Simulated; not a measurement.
# Amorphous As2Se3: valence band and core levels, part 6 of 7

Aim: make a small model of amorphous As2Se3 and see how disorder spreads its core levels and valence spectrum.

DFT, PBE, plane-wave PAW, scalar-relativistic; PAW set soft_1.

So far. Step 5 (Dynamics at 300 K): Beyond half the shortest lattice vector, 5.0 Å, g(r) counts periodic images.

## 7. Valence states

First the ground state, then the DOS by atom and shell, which the cross sections turn into spectra.

Input file input.yaml:

```yaml
crystal:
  lattice:
    - [9.9238207262, 0.0, 0.0]
    - [0.0, 9.9238207262, 0.0]
    - [0.0, 0.0, 9.9238207262]
  atoms:
    - { symbol: As, position: [0.5271018033, 1.0823731163, 0.633284243] }
    - { symbol: As, position: [0.27852437, 0.381578572, 0.8253665511] }
    - { symbol: As, position: [-0.1805945393, 0.9816214858, 0.8926102856] }
    - { symbol: As, position: [0.6108777808, 0.4171291415, 0.4483494884] }
    - { symbol: As, position: [0.1670984003, 0.5573197875, 0.5465815548] }
    - { symbol: As, position: [0.5384613225, 1.037783715, 0.164198711] }
    - { symbol: As, position: [0.0647678471, 0.6572160977, -0.0202317442] }
    - { symbol: As, position: [0.8080423946, 0.7340406971, 0.5723117203] }
    - { symbol: As, position: [0.5486568503, 0.4020127107, 0.0880800545] }
    - { symbol: As, position: [0.0861952402, 0.0398512189, 0.9116326147] }
    - { symbol: As, position: [0.7435738231, 0.2167568461, 0.6301087291] }
    - { symbol: As, position: [0.3456881571, 0.6020946285, 0.7273772732] }
    - { symbol: As, position: [0.2994718803, 0.2277809412, 0.3510682411] }
    - { symbol: As, position: [0.8031871713, 0.6634207867, 0.2262982954] }
    - { symbol: Se, position: [0.7161682454, 0.7336589329, 1.0021772931] }
    - { symbol: Se, position: [-0.0603700791, 1.0728403956, 0.6180477412] }
    - { symbol: Se, position: [0.5709558092, 0.5444969976, 0.6558159743] }
    - { symbol: Se, position: [-0.2380250733, 0.4959714077, -0.014323366] }
    - { symbol: Se, position: [0.2267588775, 0.4848916077, 1.0411134272] }
    - { symbol: Se, position: [0.5033364851, 0.5574226257, 0.2746795036] }
    - { symbol: Se, position: [0.4775339892, 0.9510014008, 0.4075951441] }
    - { symbol: Se, position: [0.2235325517, 0.8374760424, -0.0835237247] }
    - { symbol: Se, position: [0.5751690728, 0.8781666864, 0.7298391563] }
    - { symbol: Se, position: [0.0629231191, 0.4118501617, 0.7137585194] }
    - { symbol: Se, position: [-0.0504254102, 0.1153002919, 0.379896025] }
    - { symbol: Se, position: [0.2381152932, 0.0054215134, 0.4209475372] }
    - { symbol: Se, position: [0.0549361297, 0.7724828037, 0.5920396377] }
    - { symbol: Se, position: [0.7641268155, 0.8696580109, 0.3683387447] }
    - { symbol: Se, position: [0.6829640054, 0.2335450962, 0.2090862414] }
    - { symbol: Se, position: [-0.055416516, 0.021610788, 1.0997885684] }
    - { symbol: Se, position: [0.7113342063, 0.2083725323, 0.8716193907] }
    - { symbol: Se, position: [1.0742321898, 0.3176639911, 0.3351591032] }
    - { symbol: Se, position: [0.0489963164, 0.6993092103, 0.2193595904] }
    - { symbol: Se, position: [0.8440652519, 0.5028551863, 0.4661178941] }
    - { symbol: Se, position: [0.3363254477, 0.1557962691, 0.1144794739] }
kpoints:
  mp_grid: { grid: [2, 2, 2] }
scf:
  occupations: { method: fermi_dirac, width: 0.03 }
  n_extra_bands: 46
hamiltonian:
  xc: pbe
  pseudopotentials: { kind: paw, paw: { folder: soft_1 } }
output:
  forces: true
  stress: true
  dos:
    projected:
      site_lists:
        As: [0, 1, 2, 3, 4, 5, 6, 7, 8, 9, 10, 11, 12, 13]
        Se: [14, 15, 16, 17, 18, 19, 20, 21, 22, 23, 24, 25, 26, 27, 28, 29, 30, 31, 32, 33, 34]
    de: 0.05
    e_range: [-30, 12]
    method: { smearing: { sigma: 0.15, scheme: gaussian } }
  write_density: true
  write_potential: true
  elf: true
  volumetric_format: npy
```

Run with:

```bash
> dft run input.yaml --threads 8 --pin off --max-ram 23552MiB --backend cpu --events-out ev --progress --plain --runs-dir out
```

Numbers of over 12 decimals in the logs are rounded to 6 here.

Log:

```text
[...]
Crystal: 35 atoms, lattice volume = 977.320 Å³
Basis set: ecut = 420 eV, 19093 PW (Γ), exchange–correlation on 144×144×144 points (8 copies of the dense FFT grid, shifted against one another)
Bands: 319, of which v1, the nominal top of the filled ones, is band 273 counted from 1 (272 counted from 0)
Symmetry: 1 space group operations
[...]
k-points: 8
[...]
SCF iter   1: F=—  HF=-182842.097978 eV  |F-HF|=—  |Δ(HF+E_count)|=         —  Δρ=3.26e-2  dr2=3.25e1  ethr=3.10e-3  ⟨swp⟩=6.0  Hψ=9027  notcnv=0
[...]
SCF iter  13: F=-182836.068465 eV  HF=-182836.068465 eV  |F-HF|=7.39e-9  |Δ(HF+E_count)|=   7.89e-8  Δρ=8.30e-7  dr2=1.83e-8  ethr=1.83e-11  ⟨swp⟩=14.1  Hψ=19492  notcnv=0
SCF 1 converged in 13 iterations: F = -182836.068465 eV  dr2 = 1.83e-8
[...]
SCF converged after 13 iterations
Free energy (F): -182836.068465 eV
[...]
Internal energy: -182836.068448 eV  (E = F + TS)
E sigma→0 (E₀):  -182836.068457 eV
Entropy (-TS):   -0.000017 eV (-0.000 meV/atom)
Fermi energy:    6.638270 eV
[...]
--- Forces (eV/Å), atoms counted from 1 ---
  atom   1  As    -0.00665411     0.00853289     0.00577199
  atom   2  As     0.00633787    -0.01948199    -0.01523096
  atom   3  As    -0.00730266     0.00273138     0.00712469
  atom   4  As    -0.03122589    -0.01357517     0.02181155
  atom   5  As     0.02063744     0.01689471    -0.00829978
  atom   6  As    -0.01837689    -0.00107807     0.00194262
  atom   7  As    -0.00013997     0.01708384     0.01124316
  atom   8  As     0.03254070     0.00272704     0.00825753
  atom   9  As    -0.00887371    -0.01448173    -0.01546662
  atom  10  As     0.01462265    -0.01330591     0.00429960
  atom  11  As    -0.01381101    -0.00630136     0.00612440
  atom  12  As     0.04811824    -0.01189534    -0.03309877
  atom  13  As     0.02961022     0.00703464     0.02442963
  atom  14  As     0.02569207     0.00091070    -0.01308333
  atom  15  Se    -0.00581521    -0.01333685     0.00825065
  atom  16  Se     0.02172369    -0.00820549    -0.00142478
  atom  17  Se    -0.04598960     0.01066620     0.01270248
  atom  18  Se    -0.00785645     0.00772514    -0.00083885
  atom  19  Se    -0.00179293    -0.00639279     0.03102627
  atom  20  Se    -0.00883278     0.00682971     0.00764715
  atom  21  Se     0.00099834     0.00176891     0.00363782
  atom  22  Se    -0.01565287    -0.00071466    -0.00040267
  atom  23  Se     0.00422065     0.00144316     0.00835044
  atom  24  Se    -0.01586563    -0.00706364     0.02168524
  atom  25  Se    -0.00893688    -0.02314110    -0.00351704
  atom  26  Se    -0.00944217     0.00008585     0.00037290
  atom  27  Se    -0.02833058     0.00082127    -0.00043428
  atom  28  Se     0.00322458    -0.00830339     0.00584440
  atom  29  Se     0.01954074     0.01417817    -0.00331043
  atom  30  Se    -0.00085657     0.01090775    -0.01957558
  atom  31  Se     0.00232267     0.01362298    -0.00841031
  atom  32  Se     0.00299506     0.01338695    -0.01362063
  atom  33  Se    -0.00512659    -0.00702286    -0.01384013
  atom  34  Se     0.01342036     0.02144406     0.00392214
  atom  35  Se    -0.00511346    -0.00449418    -0.04387210
  max |Σ_I F_I| component: 1.84e-5 eV/Å
--- Stress (GPa, compression-positive) ---
        1.868420      -0.203476      -0.127143
       -0.203476       2.349561       0.160375
       -0.127143       0.160374       2.698697
  P = ⅓ Tr σ = 2.3056 GPa (23.056 kbar)
--- Band table (eV; the first three rows and the last of 8) ---
  k-point 0: bands = [... 269 lower, 5.8294, 5.9362, 6.1655, 6.2266, 6.9190, 7.2740, 7.4502, 7.5107, ... 42 higher]
  k-point 1: bands = [... 269 lower, 5.8240, 5.8862, 5.9976, 6.3374, 7.0189, 7.3451, 7.5285, 7.5607, ... 42 higher]
  k-point 2: bands = [... 269 lower, 5.8198, 5.9091, 6.0239, 6.1364, 6.9864, 7.3145, 7.4895, 7.5171, ... 42 higher]
  k-point 7: bands = [... 269 lower, 5.8114, 5.8497, 5.8885, 6.0793, 7.0785, 7.3079, 7.4296, 7.5326, ... 42 higher]
```

It took 72 s on 8 threads of Arm Neoverse V1, shared host; peak memory 9.3 GiB; 9.2 min of CPU time.

A gap read on the k-mesh alone can miss the band edges.

This step gave:

- pressure: 2.306 GPa
- gap on the k-mesh: 0.5752 eV
- zero of energy: valence-band maximum
- share of occupied states in no projected shell: 0.0082 of the occupied states in the window

The DOS has structure finer than the step of the table below, so its rows give means over 1 eV, whole bins alone (the curve runs from -17.4 to 5.67 eV). Peaks (eV: height): total -3.4: 25.8, -0.9: 27.3, 1.6: 24.6, 2.5: 28.5; Se 4p -0.9: 21.8, 2.5: 12.2; As 4p -12.9: 1.87, -3.9: 8.77, 2.8: 13.4; As 4s -14.4: 4.12, -10.5: 6.06, -9.7: 6.74, -9.0: 6.20; Se 4s -14.4: 9.53, -13.8: 8.78, -12.8: 14.3, -9.7: 4.12.

DOS against E, zero at the valence-band maximum; means over each step; values in states/eV/cell:

```csv
E (eV),total,Se 4p,As 4p,As 4s,Se 4s
-16,0.569,0.0341,0.0218,0.0927,0.419
-15,8.86,0.599,0.562,1.99,5.69
-14,12.6,0.755,1.19,2.80,7.80
-13,14.4,0.496,1.46,1.42,10.9
-12,5.70,0.437,0.344,0.687,4.21
-11,7.36,0.919,0.480,4.20,1.74
-10,10.7,1.52,0.495,5.61,3.07
-9,7.98,1.14,0.363,4.14,2.32
-8,1.87,0.234,0.141,1.15,0.337
-7,0,0,0,0,0
-6,4.49,3.00,1.27,0.0626,0.123
-5,20.1,11.8,7.17,0.342,0.525
-4,22.5,12.9,8.10,0.536,0.725
-3,24.0,14.2,7.95,0.792,0.712
-2,23.8,15.8,6.17,0.931,0.531
-1,25.0,19.6,3.69,0.929,0.384
0,6.36,4.55,1.34,0.272,0.0803
1,13.7,5.85,6.21,0.392,0.566
2,25.1,10.7,11.6,0.579,0.710
3,26.8,11.0,12.6,0.478,0.539
4,16.1,6.11,7.76,0.280,0.287
5,2.59,0.701,1.15,0.0371,0.0414
```

This run's widths, added to any smearing of the DOS itself: Gaussian 0.2 eV, Lorentzian 0.1 eV plus 0.08 an eV of depth. Intensity against binding energy, zero at the valence-band maximum; values in % of the maximum within 13 eV:

```csv
binding energy (eV),21.2 eV,60 eV,1486.7 eV,5414.7 eV,9251.7 eV
-1,2.15,2.71,2.56,2.49,1.97
0,21.7,22.8,22.6,19.8,14.6
1,99.8,99.8,99.8,85.9,62.0
2,84.1,88.0,87.4,76.3,55.9
3,81.0,85.9,85.4,74.7,54.9
4,76.0,80.3,80.1,69.8,51.1
5,63.9,66.6,66.7,57.6,41.8
6,18.6,21.7,21.0,19.5,15.0
7,3.99,9.67,8.00,9.99,9.06
8,3.46,21.7,16.0,23.9,23.2
9,6.30,56.8,41.1,63.7,62.7
10,6.68,68.1,49.1,76.6,75.6
11,-,56.0,40.5,63.5,62.8
12,-,56.7,41.7,67.0,66.8
13,-,84.3,62.2,101,101
14,-,77.5,56.9,91.7,91.6
15,-,54.1,39.6,63.9,63.9
16,-,20.6,15.1,24.4,24.3
17,-,8.20,6.04,9.66,9.62
```

Maxima picked by a test of local sharpness, so broad peaks and shoulders can be missing; peaks within 0.45 eV of a curve's cut are left out. Valence peaks, by row:

```csv
photon energy (eV),binding energy (eV),height (% of the maximum within 13 eV),main shell,its share (%)
21.2,3.356,81.21,Se 4p,74.23
21.2,2.406,83.62,Se 4p,75.47
21.2,1.006,100,Se 4p,89.4
60,13.16,85.46,Se 4s,78.13
60,9.706,70.03,As 4s,53.66
60,3.356,85.92,Se 4p,60.38
60,2.506,89.41,Se 4p,60.26
60,1.006,100,Se 4p,76.93
1487,13.16,63.02,Se 4s,77.25
1487,9.706,50.53,As 4s,48.95
1487,3.356,85.54,Se 4p,63.23
1487,2.506,88.57,Se 4p,63.4
1487,1.006,100,Se 4p,80.18
5415,13.16,101.9,Se 4s,81.28
5415,9.706,78.81,As 4s,52.52
5415,2.506,77.91,Se 4p,56.95
5415,1.006,86.06,Se 4p,73.62
9252,13.16,101.9,Se 4s,82.58
9252,9.706,77.72,As 4s,53.59
9252,2.506,57.44,Se 4p,51.57
9252,1.756,57.52,Se 4p,61.67
9252,1.006,62.14,Se 4p,68.05
```

Shapes are the site's partial DOS without matrix elements, which overweights lines from ligand s bands. The intensity by emission energy less the core level's binding energy, zero at the valence-band maximum; read off at these points; 7 of 10 lines; values in % of the unpolarised maximum:

```csv
emission energy less the core level's binding energy (eV),As K-beta valence,"As K-beta valence, E along x","As K-beta valence, E along y","As K-beta valence, E along z",As L3-N1,Se K-beta valence,"Se K-beta valence, E along x"
-17.0,4.38,4.47,4.31,4.38,9.74,2.82,2.80
-16.0,6.64,6.75,6.50,6.68,19.0,3.84,3.81
-15.0,10.1,10.3,9.81,10.3,36.8,5.18,5.14
-14.0,13.5,13.9,13.0,13.5,47.3,6.35,6.28
-13.0,14.6,15.4,14.3,14.0,44.3,7.29,7.16
-12.0,13.4,14.3,13.3,12.6,49.1,8.59,8.37
-11.0,12.9,13.9,12.7,12.1,79.2,10.7,10.3
-10.0,13.4,14.3,13.1,12.9,99.6,13.0,12.7
-9.0,14.7,15.3,14.5,14.2,83.6,14.7,14.8
-8.0,17.7,18.2,17.7,17.3,43.2,17.4,17.6
-7.0,26.6,27.3,26.2,26.1,19.1,25.2,25.3
-6.0,48.1,49.8,47.1,47.3,13.0,43.1,43.0
-5.0,78.6,79.4,78.2,78.1,14.0,66.4,66.4
-4.0,97.0,93.7,99.1,98.3,16.9,83.4,84.5
-3.4,100.0,95.5,103,101,19.2,90.5,92.6
-3.2,99.7,95.3,103,100,20.0,92.4,94.8
-3.0,98.9,94.6,103,99.0,20.8,94.2,96.7
-2.0,85.0,83.1,88.9,83.0,22.9,99.8,102
-1.0,61.7,60.9,63.7,60.4,21.2,92.0,90.5
0.0,37.1,36.5,39.1,35.6,10.7,58.6,55.7
1.0,19.4,19.1,20.4,18.6,3.86,29.7,28.4
```

Sums over each group's atoms; left-over states aren't shared out by site. Site centres, by row:

```csv
group,element,shell,occupied states,centre of occupied part (eV),centre up to the window's top (eV)
As,As,4s,25.96,-9.853,-9.068
As,As,4p,40.66,-4.405,-0.9362
Se,Se,4s,39.59,-12.06,-11.32
Se,Se,4p,88.04,-3.318,-1.663
```

Window up to 5.7 eV. Shell moments, by row:

```csv
element,shell,occupied states an atom,centre of occupied part (eV),rms width of occupied part (eV),centre up to the window's top (eV),rms width up to the window's top (eV)
As,4s,1.854,-9.853,3.686,-9.068,4.67
As,4p,2.905,-4.405,3.404,-0.9362,4.335
Se,4s,1.885,-12.06,3.109,-11.32,4.396
Se,4p,4.192,-3.318,2.728,-1.663,3.553
```

Table of broadened DOS, unweighted empty DOS by E, zero at the valence-band maximum; read off at these points:

```csv
E (eV),"broadened DOS, unweighted empty DOS (states/eV/cell)"
-0.93,0
-0.63,0
-0.33,6.3e-4
-0.03,0.0457
0.17,0.362
0.47,2.80
0.77,8.34
1.07,15.5
1.37,20.9
1.67,23.1
1.97,25.0
2.17,26.1
2.47,27.3
2.67,27.6
2.77,27.5
3.07,26.3
3.37,25.6
3.67,22.7
3.97,16.1
4.17,12.1
4.47,8.62
4.77,4.08
5.07,0.940
```

The spectra weight each projected shell by its atomic cross section (Dirac–Hartree–Slater) and angular factor, for unpolarised light with the analyser at 60° from the beam. Broadening, on top of any smearing of the DOS itself: a Gaussian of 0.2 eV and a Lorentzian of 0.1 eV plus 0.08 times the binding energy (full widths), Fermi edge at 300 K. Curves are cut 10 eV under the photon energy, above any shell that the free atom's threshold puts out of reach, or at the lower edge of the window: 10.9 eV at 21.2 eV, 17.5 eV at 60 eV, 17.5 eV at 1486.7 eV, 17.5 eV at 5414.7 eV and 17.5 eV at 9251.7 eV. Dipole terms alone, which is rough above 3 keV; no background, satellites or final-state effects.

Share of each shell in the spectrum's area (%), by photon energy:

```csv
shell,21.2 eV,60 eV,1486.7 eV,5414.7 eV,9251.7 eV
As 4s,0.0,20.9,16.1,22.5,25.6
As 4p,21.2,11.5,14.2,9.0,6.7
Se 4s,0.0,34.1,29.0,41.4,47.4
Se 4p,78.8,33.5,40.8,27.0,20.3
```

Cross sections used, in Mb an electron:

```csv
shell,21.2 eV,60 eV,1486.7 eV,5414.7 eV,9251.7 eV
As 4s,0.0061,0.085,9.1e-4,6.7e-5,2.0e-5
As 4p,1.3,0.033,5.2e-4,1.8e-5,3.5e-6
Se 4s,-,0.091,0.0011,8.1e-5,2.4e-5
Se 4p,2.0,0.044,6.9e-4,2.4e-5,4.9e-6
```

The largest force component on a free atom is 0.048 eV/Å, a little over the usual target of 0.03 eV/Å.

## 8. Z+1 stand-in on atom 1

System of this step: As13Se22. The cell holds 35 atoms: 22 Se and 13 As. Its edges and angles: a = 9.924 Å, b = 9.924 Å, c = 9.924 Å, α = 90.0°, β = 90.0°, γ = 90.0°.

An atom with a screened core hole acts much like the next element, so total energies with that element on different sites give core-level shifts.

Edit input.yaml of step 7 so:

```diff
@@ -6,3 +6,3 @@
   atoms:
-    - { symbol: As, position: [0.5271018033, 1.0823731163, 0.633284243] }
+    - { symbol: Se, position: [0.5271018033, 1.0823731163, 0.633284243] }
     - { symbol: As, position: [0.27852437, 0.381578572, 0.8253665511] }
@@ -45,3 +45,3 @@
   occupations: { method: fermi_dirac, width: 0.03 }
-  n_extra_bands: 46
+  n_extra_bands: 27
 hamiltonian:
@@ -52,13 +52 @@
   stress: true
-  dos:
-    projected:
-      site_lists:
-        As: [0, 1, 2, 3, 4, 5, 6, 7, 8, 9, 10, 11, 12, 13]
-        Se: [14, 15, 16, 17, 18, 19, 20, 21, 22, 23, 24, 25, 26, 27, 28, 29, 30, 31, 32, 33, 34]
-    de: 0.05
-    e_range: [-30, 12]
-    method: { smearing: { sigma: 0.15, scheme: gaussian } }
-  write_density: true
-  write_potential: true
-  elf: true
-  volumetric_format: npy
```

Log:

```text
[...]
Crystal: 35 atoms, lattice volume = 977.320 Å³
Basis set: ecut = 420 eV, 19093 PW (Γ), exchange–correlation on 144×144×144 points (8 copies of the dense FFT grid, shifted against one another)
Bands: 301, of which v1, the nominal top of the filled ones, is band 274 counted from 1 (273 counted from 0)
Symmetry: 1 space group operations
[...]
k-points: 8
[...]
SCF iter   1: F=—  HF=-183454.345676 eV  |F-HF|=—  |Δ(HF+E_count)|=         —  Δρ=3.26e-2  dr2=3.29e1  ethr=3.10e-3  ⟨swp⟩=6.0  Hψ=8967  notcnv=0
[...]
SCF iter  19: F=-183448.336062 eV  HF=-183448.336062 eV  |F-HF|=6.53e-8  |Δ(HF+E_count)|=   1.84e-8  Δρ=1.75e-6  dr2=8.35e-8  ethr=1.83e-11  ⟨swp⟩=4.0  Hψ=7661  notcnv=0
SCF 1 converged in 19 iterations: F = -183448.336062 eV  dr2 = 8.35e-8
[...]
SCF converged after 19 iterations
Free energy (F): -183448.336062 eV
[...]
Internal energy: -183448.306711 eV  (E = F + TS)
E sigma→0 (E₀):  -183448.321387 eV
Entropy (-TS):   -0.029351 eV (-0.839 meV/atom)
Fermi energy:    6.764232 eV
[...]
--- Forces (eV/Å), atoms counted from 1 ---
  atom   1  Se     0.17600772     0.25078565     0.60609890
  atom   2  As     0.00874727    -0.01504552     0.00920596
  atom   3  As    -0.06960405     0.06779343     0.06351598
  atom   4  As    -0.10807324    -0.01975328    -0.13388373
  atom   5  As     0.02545456     0.02014704    -0.02352493
  atom   6  As    -0.13450918    -0.36592136    -0.22572190
  atom   7  As    -0.00818415     0.01225588    -0.02529148
  atom   8  As     0.05224276    -0.02405951    -0.00299551
  atom   9  As    -0.02870640    -0.05392736    -0.01886517
  atom  10  As     0.14185672    -0.01677738     0.00743491
  atom  11  As     0.00452902     0.11755245     0.34233761
  atom  12  As     0.02016474     0.00335420    -0.01560137
  atom  13  As     0.04114330    -0.00648035     0.07493019
  atom  14  As     0.04065517    -0.02516050    -0.06531937
  atom  15  Se    -0.05535817     0.06783115    -0.05060998
  atom  16  Se    -0.19207220    -0.00120090     0.08893452
  atom  17  Se    -0.05591416     0.04415714     0.08589707
  atom  18  Se     0.06298224    -0.07895853     0.03397671
  atom  19  Se    -0.00188913    -0.01962211     0.03141003
  atom  20  Se    -0.00035134     0.01992855     0.04002107
  atom  21  Se    -0.31351372    -0.13334159    -0.99509173
  atom  22  Se     0.00226914    -0.00258527     0.03211776
  atom  23  Se     0.01187404    -0.00909402     0.22632916
  atom  24  Se    -0.01215655     0.00191738     0.03624193
  atom  25  Se    -0.01278410     0.03231066    -0.12908966
  atom  26  Se     0.15622371    -0.06005361     0.00947898
  atom  27  Se    -0.02471133    -0.02779859     0.00459770
  atom  28  Se    -0.03524361    -0.02444423     0.03158147
  atom  29  Se     0.06774212     0.13598629     0.04117750
  atom  30  Se     0.00044108    -0.02512932    -0.02398643
  atom  31  Se     0.23719520     0.09260354     0.02467357
  atom  32  Se    -0.02082269     0.00296003    -0.03023898
  atom  33  Se    -0.01658841     0.00401847    -0.00336600
  atom  34  Se     0.02868113    -0.00831799     0.04070501
  atom  35  Se     0.01230072     0.04409529    -0.08705206
  max |Σ_I F_I| component: 2.82e-5 eV/Å
--- Stress (GPa, compression-positive) ---
        1.872394      -0.119473       0.112100
       -0.119473       2.377778       0.414325
        0.112100       0.414325       3.223131
  P = ⅓ Tr σ = 2.4911 GPa (24.911 kbar)
```

The job ended after 56 s (8 threads; peak memory 9.3 GiB).

This step gave:

```
free energy             : -183448.3361 eV
energy at zero smearing : -183448.3214 eV
smearing term TS        : 0.02935 eV
Fermi energy            : 6.764 eV
pressure                : 2.491 GPa
```

The largest force, 1.05 eV/Å, shows that the atoms would still move at this level, mesh and basis.

## 9. Z+1 stand-in on atom 2

System of this step: As13Se22. The cell holds 35 atoms: 13 As and 22 Se. Its edges and angles: a = 9.924 Å, b = 9.924 Å, c = 9.924 Å, α = 90.0°, β = 90.0°, γ = 90.0°.

The same swap on atom 2.

Edit input.yaml of step 8 so:

```diff
@@ -6,4 +6,4 @@
   atoms:
-    - { symbol: Se, position: [0.5271018033, 1.0823731163, 0.633284243] }
-    - { symbol: As, position: [0.27852437, 0.381578572, 0.8253665511] }
+    - { symbol: As, position: [0.5271018033, 1.0823731163, 0.633284243] }
+    - { symbol: Se, position: [0.27852437, 0.381578572, 0.8253665511] }
     - { symbol: As, position: [-0.1805945393, 0.9816214858, 0.8926102856] }
```

Log:

```text
[...]
Crystal: 35 atoms, lattice volume = 977.320 Å³
Basis set: ecut = 420 eV, 19093 PW (Γ), exchange–correlation on 144×144×144 points (8 copies of the dense FFT grid, shifted against one another)
Bands: 301, of which v1, the nominal top of the filled ones, is band 274 counted from 1 (273 counted from 0)
Symmetry: 1 space group operations
[...]
k-points: 8
[...]
atom  32  Se     0.09282636     0.03208884    -0.02748060
  atom  33  Se     0.36304223    -0.10261743    -0.09986035
  atom  34  Se     0.21640317    -0.05948241     0.15815288
  atom  35  Se    -0.06056136     0.00568885    -0.09835852
  max |Σ_I F_I| component: 4.29e-5 eV/Å
--- Stress (GPa, compression-positive) ---
        1.982404      -0.161132       0.099294
       -0.161132       2.481049       0.070660
        0.099294       0.070660       2.965247
  P = ⅓ Tr σ = 2.4762 GPa (24.762 kbar)
[key lines of the parts left out:]
SCF converged after 13 iterations
Free energy (F): -183447.996367 eV
Fermi energy:    7.032167 eV
```

It took 43 s on 8 threads; peak memory 9.3 GiB; 5.4 min of CPU time.

Numbers from this step:

| Property | Result |
| --- | --- |
| free energy | -183447.9964 eV |
| energy at zero smearing | -183447.9812 eV |
| smearing term TS | 0.03041 eV |
| Fermi energy | 7.032 eV |
| pressure | 2.476 GPa |

The run ends at a pressure of 2.48 GPa, with forces up to 0.62 eV/Å.

(Continued in part 7 of 7.)

[Logs are printed without paths, hosts, clocks, repeated set-up lines and the standing remarks that a program may print on its own settings, such as how far it seeks lower states.]

[Hosts, paths, dates, database ids (printed as entryN), source tags and the programs' standing remarks are cut or masked in the printed files.]

[Maps of the electrostatic potential energy from the program leave out the sawtooth potential of an applied field or a dipole correction, so their vacuum need not be flat; work functions include it.]
